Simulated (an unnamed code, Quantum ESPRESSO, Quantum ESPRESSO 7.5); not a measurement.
# Complex bands of CaF2, fluorite type, lattice constant set to 5.554 Å

How good a tunnel barrier is CaF2, fluorite type, lattice constant set to 5.554 Å?

Method: plane-wave DFT, PBEsol, GBRV ultrasoft pseudopotentials (cross-check by the unnamed code with PAW datasets), in Quantum ESPRESSO 7.5.

### Step 1. Set-up

It takes space group Fm-3m (No. 225, cubic). Conventional cell: a = 5.554 Å, b = 5.554 Å, c = 5.554 Å, α = 90.00°, β = 90.00°, γ = 90.00°. Ca has 8 F at 2.40 Å nearest. Nearest to F lie 4 Ca at 2.40 Å. Farther neighbours and most contacts between anions are not listed.

### Step 2. SCF with pw.x

pwcond needs a cell whose third axis lies along the current and stands perpendicular to the other two.

The input, scf.in:

```
&control
  prefix = 'scf'
  outdir = './out'
  pseudo_dir = './pseudo'
  calculation = 'scf'
  tprnfor = .true.
/
&system
  ibrav = 0
  nat = 6
  ntyp = 2
  ecutwfc = 40
  ecutrho = 200
  occupations = 'fixed'
  nbnd = 28
/
&electrons
  conv_thr = 1e-09
  mixing_beta = 0.6
  electron_maxstep = 120
/
ATOMIC_SPECIES
  Ca  40.0780  ca_pbesol_v1.uspp.F.UPF
  F   18.9984  f_pbesol_v1.4.uspp.F.UPF
CELL_PARAMETERS angstrom
  3.92727106271008 0.00000000000000 0.00000000000000
  0.00000000000000 3.92727106271008 0.00000000000000
  0.00000000000000 0.00000000000000 5.55400000000000
ATOMIC_POSITIONS crystal
  Ca  0.000000000000 0.000000000000 0.000000000000
  F   0.500000000000 0.000000000000 0.250000000000
  F   0.000000000000 0.500000000000 0.250000000000
  Ca  0.500000000000 0.500000000000 0.500000000000
  F   0.500000000000 0.000000000000 0.750000000000
  F   0.000000000000 0.500000000000 0.750000000000
K_POINTS automatic
  6 6 6 0 0 0
```

Started as:

```
$ OMP_NUM_THREADS=1 mpirun -n 2 pw.x -nk 2 -in scf.in > scf.out
```

Output:

```text
Program PWSCF v.7.5 starts
[citation notice left out]

     Parallel version (MPI & OpenMP), running on       2 processor cores
     Number of MPI processes:                 2
     Threads/MPI process:                     1

     MPI processes distributed on     1 nodes
[...]
Current dimensions of program PWSCF are:
     Max number of different atomic species (ntypx) = 10
     Max number of k-points (npk) =  40000
     Max angular momentum in pseudopotentials (lmaxx) =  4
     Found identity + ( -0.5000 -0.5000 -0.5000) symmetry
     This is a supercell, fractional translations are disabled
     Message from routine setup:
     using ibrav=0 with symmetry is DISCOURAGED, use correct ibrav instead

     K-points division:     npool     =       2
     Subspace diagonalization in iterative solution of the eigenvalue problem:
     a serial algorithm will be used

     G-vector sticks info
     --------------------
     sticks:   dense  smooth     PW     G-vecs:    dense   smooth      PW
     Sum         877     697    221                27691    19763    3347

     Using Slab Decomposition

     bravais-lattice index     =            0
     lattice parameter (alat)  =       7.4215  a.u.
     unit-cell volume          =     578.0751 (a.u.)^3
     number of atoms/cell      =            6
     number of atomic types    =            2
     number of electrons       =        48.00
     number of Kohn-Sham states=           28
     kinetic-energy cutoff     =      40.0000  Ry
     charge density cutoff     =     200.0000  Ry
     scf convergence threshold =      1.0E-09
     mixing beta               =       0.6000
     number of iterations used =            8  plain     mixing
     Exchange-correlation= SLA  PW   PSX  PSC
                           (   1   4  10   8   0   0   0)

     celldm(1)=   7.421467  celldm(2)=   0.000000  celldm(3)=   0.000000
     celldm(4)=   0.000000  celldm(5)=   0.000000  celldm(6)=   0.000000

     crystal axes: (cart. coord. in units of alat)
               a(1) = (   1.000000   0.000000   0.000000 )
               a(2) = (   0.000000   1.000000   0.000000 )
               a(3) = (   0.000000   0.000000   1.414214 )

     reciprocal axes: (cart. coord. in units 2 pi/alat)
               b(1) = (  1.000000  0.000000  0.000000 )
               b(2) = (  0.000000  1.000000  0.000000 )
               b(3) = (  0.000000  0.000000  0.707107 )

     PseudoPot. # 1 for Ca read from file:
     ./pseudo/ca_pbesol_v1.uspp.F.UPF
     Pseudo is Ultrasoft + core correction, Zval = 10.0
     Generated by new atomic code, or converted to UPF format
     Using radial grid of  845 points,  6 beta functions with:
                l(1) =   0
                l(2) =   0
                l(3) =   1
                l(4) =   1
                l(5) =   2
                l(6) =   2
     Q(r) pseudized with  8 coefficients,  rinner =    1.500   1.500   1.500
                                                       1.500   1.500

     PseudoPot. # 2 for F  read from file:
     ./pseudo/f_pbesol_v1.4.uspp.F.UPF
     Pseudo is Ultrasoft, Zval =  7.0
     Generated by new atomic code, or converted to UPF format
     Using radial grid of  799 points,  4 beta functions with:
                l(1) =   0
                l(2) =   0
                l(3) =   1
                l(4) =   1
     Q(r) pseudized with  8 coefficients,  rinner =    0.950   0.950   0.950

     atomic species   valence    mass     pseudopotential
     Ca               10.00    40.07800     Ca( 1.00)
     F                 7.00    18.99840     F ( 1.00)

     16 Sym. Ops., with inversion, found

   Cartesian axes

     site n.     atom                  positions (alat units)
         1        Ca     tau(   1) = (   0.0000000   0.0000000   0.0000000  )
         2        F      tau(   2) = (   0.5000000   0.0000000   0.3535534  )
         3        F      tau(   3) = (   0.0000000   0.5000000   0.3535534  )
         4        Ca     tau(   4) = (   0.5000000   0.5000000   0.7071068  )
         5        F      tau(   5) = (   0.5000000   0.0000000   1.0606602  )
         6        F      tau(   6) = (   0.0000000   0.5000000   1.0606602  )

     number of k points=    40
                       cart. coord. in units 2pi/alat
        k(    1) = (   0.0000000   0.0000000   0.0000000), wk =   0.0092593
        k(    2) = (   0.0000000   0.0000000   0.1178511), wk =   0.0185185
        k(    3) = (   0.0000000   0.0000000   0.2357023), wk =   0.0185185
        k(    4) = (   0.0000000   0.0000000  -0.3535534), wk =   0.0092593
        k(    5) = (   0.0000000   0.1666667   0.0000000), wk =   0.0370370
        k(    6) = (   0.0000000   0.1666667   0.1178511), wk =   0.0740741
        k(    7) = (   0.0000000   0.1666667   0.2357023), wk =   0.0740741
        k(    8) = (   0.0000000   0.1666667  -0.3535534), wk =   0.0370370
        k(    9) = (   0.0000000   0.3333333   0.0000000), wk =   0.0370370
        k(   10) = (   0.0000000   0.3333333   0.1178511), wk =   0.0740741
[...]
k(   40) = (  -0.5000000  -0.5000000  -0.3535534), wk =   0.0092593

     Dense  grid:    27691 G-vectors     FFT dimensions: (  36,  36,  48)

     Smooth grid:    19763 G-vectors     FFT dimensions: (  30,  30,  45)

     Estimated max dynamical RAM per process >      85.20 MB

     Estimated total dynamical RAM >     163.64 MB

     Check: negative core charge=   -0.000001

     Initial potential from superposition of free atoms

     starting charge      47.9896, renormalised to      48.0000
     Starting wfcs are   36 randomized atomic wfcs

     total cpu time spent up to now is        1.1 secs

     per-process dynamical memory:    46.7 Mb

     Self-consistent Calculation

     iteration #  1     ecut=    40.00 Ry     beta= 0.60
     Davidson diagonalization with overlap
     ethr =  1.00E-02,  avg # of iterations =  2.0

     total cpu time spent up to now is        2.7 secs

     total energy              =    -344.59444604 Ry
     estimated scf accuracy    <       0.63114880 Ry

     iteration #  2     ecut=    40.00 Ry     beta= 0.60
[...]
total energy              =    -344.78072211 Ry
     estimated scf accuracy    <       0.34917634 Ry

     iteration #  3     ecut=    40.00 Ry     beta= 0.60
[...]
total energy              =    -344.84369194 Ry
     estimated scf accuracy    <       0.00585513 Ry

     iteration #  4     ecut=    40.00 Ry     beta= 0.60
[...]
total energy              =    -344.84511222 Ry
     estimated scf accuracy    <       0.00383896 Ry

     iteration #  5     ecut=    40.00 Ry     beta= 0.60
[...]
total energy              =    -344.84566175 Ry
     estimated scf accuracy    <       0.00008840 Ry

     iteration #  6     ecut=    40.00 Ry     beta= 0.60
[...]
total energy              =    -344.84568802 Ry
     estimated scf accuracy    <       0.00000424 Ry

     iteration #  7     ecut=    40.00 Ry     beta= 0.60
[...]
total energy              =    -344.84568717 Ry
     estimated scf accuracy    <       0.00000302 Ry

     iteration #  8     ecut=    40.00 Ry     beta= 0.60
[...]
total energy              =    -344.84568756 Ry
     estimated scf accuracy    <       0.00000007 Ry

     iteration #  9     ecut=    40.00 Ry     beta= 0.60
[...]
total energy              =    -344.84568759 Ry
     estimated scf accuracy    <          4.9E-09 Ry

     iteration # 10     ecut=    40.00 Ry     beta= 0.60
[...]
total energy              =    -344.84568759 Ry
     estimated scf accuracy    <          2.6E-09 Ry

     iteration # 11     ecut=    40.00 Ry     beta= 0.60
[...]
End of self-consistent calculation

          k = 0.0000 0.0000 0.0000 (  2477 PWs)   bands (ev):

   -33.2885 -33.2538 -17.2239 -16.9125 -16.4743 -16.2015 -14.3921 -14.3921
   -14.3058 -14.3058 -14.3058 -13.6878   0.2043   0.8011   0.8011   0.8011
     1.1900   1.1900   2.4488   2.4488   2.5375   2.5375   2.5375   2.7869
     9.6084  10.6797  11.7203  11.7204

          k = 0.0000 0.0000 0.1179 (  2481 PWs)   bands (ev):

   -33.2861 -33.2561 -17.2062 -16.9374 -16.4567 -16.2204 -14.3864 -14.3864
   -14.3116 -14.3116 -14.2616 -13.7273   0.3331   0.8187   0.8187   0.9159
     1.1523   1.1523   2.3388   2.4684   2.4684   2.5420   2.5420   2.6288
     9.8498  10.7584  11.7015  11.7719

          k = 0.0000 0.0000 0.2357 (  2497 PWs)   bands (ev):

   -33.2798 -33.2625 -17.1560 -17.0018 -16.4081 -16.2717 -14.3706 -14.3706
   -14.3275 -14.3275 -14.1435 -13.8361   0.6991   0.8718   0.8718   1.0609
     1.0609   1.2397   1.8410   2.2207   2.5089   2.5089   2.5480   2.5480
    10.4884  10.9559  11.6358  11.9170

          k = 0.0000 0.0000-0.3536 (  2486 PWs)   bands (ev):

   -33.2711 -33.2711 -17.0824 -17.0824 -16.3406 -16.3406 -14.3491 -14.3491
   -14.3491 -14.3491 -13.9875 -13.9875   0.9572   0.9572   0.9572   0.9572
     1.2388   1.2388   1.7098   1.7098   2.5397   2.5397   2.5397   2.5397
    11.0780  11.0780  11.8328  11.8331

          k = 0.0000 0.1667 0.0000 (  2485 PWs)   bands (ev):

   -33.2840 -33.2539 -17.1450 -16.9569 -16.5978 -16.2433 -14.3843 -14.3120
   -14.3095 -14.2838 -14.2313 -13.7587   0.3232   0.8309   0.9016   0.9612
     1.1481   1.2539   2.2889   2.3274   2.4124   2.4132   2.5467   2.7475
    10.0704  10.8042  11.7258  11.7807

          k = 0.0000 0.1667 0.1179 (  2486 PWs)   bands (ev):

   -33.2820 -33.2559 -17.1353 -16.9727 -16.5740 -16.2669 -14.3793 -14.3146
   -14.3146 -14.2853 -14.1935 -13.7894   0.4448   0.9145   0.9145   0.9958
     1.1303   1.2155   2.2474   2.3505   2.4144   2.4205   2.4205   2.5971
    10.2734  10.8789  11.7697  11.7698

[...]
highest occupied, lowest unoccupied level (ev):     2.7869    9.6084

!    total energy              =    -344.84568759 Ry
     estimated scf accuracy    <          3.7E-10 Ry

     The total energy is the sum of the following terms:
     one-electron contribution =    -142.62593278 Ry
     hartree contribution      =      94.56094454 Ry
     xc contribution           =     -60.65397974 Ry
     ewald contribution        =    -236.12671961 Ry

     convergence has been achieved in  11 iterations

     Forces acting on atoms (cartesian axes, Ry/au):

     atom    1 type  1   force =     0.00000000    0.00000000    0.00000000
     atom    2 type  2   force =     0.00000000    0.00000000   -0.00000007
     atom    3 type  2   force =     0.00000000    0.00000000   -0.00000007
     atom    4 type  1   force =     0.00000000    0.00000000    0.00000000
     atom    5 type  2   force =     0.00000000    0.00000000    0.00000007
     atom    6 type  2   force =     0.00000000    0.00000000    0.00000007

     Total force =     0.000000     Total SCF correction =     0.000000
     SCF correction compared to forces is large: reduce conv_thr to get better values

[...]
=------------------------------------------------------------------------------=
   JOB DONE.
=------------------------------------------------------------------------------=
```

Elapsed: 23 s, on 2 MPI ranks of Arm Neoverse V2, shared host; peak memory 0.19 GiB; 46 s of CPU time.

This step gave:

- free energy: -4691.8646 eV
- valence top, on the run's zero: 2.787 eV
- conduction bottom, on the run's zero: 9.608 eV
- gap by band count: 6.821 eV

The run needed 11 iterations to bring the estimated error under 1e-09 Ry.

(Continued in part 2 of 4.)

[Logs are printed without paths, hosts, clocks, repeated set-up lines and the standing remarks that a program may print on its own settings, such as how far it seeks lower states.]

[Hosts, paths, dates, database ids (printed as entryN), source tags and the programs' standing remarks are cut or masked in the printed files.]

[Maps of the electrostatic potential energy from the unnamed code leave out the sawtooth potential of an applied field or a dipole correction, so their vacuum need not be flat; planar profiles and work functions include it.]
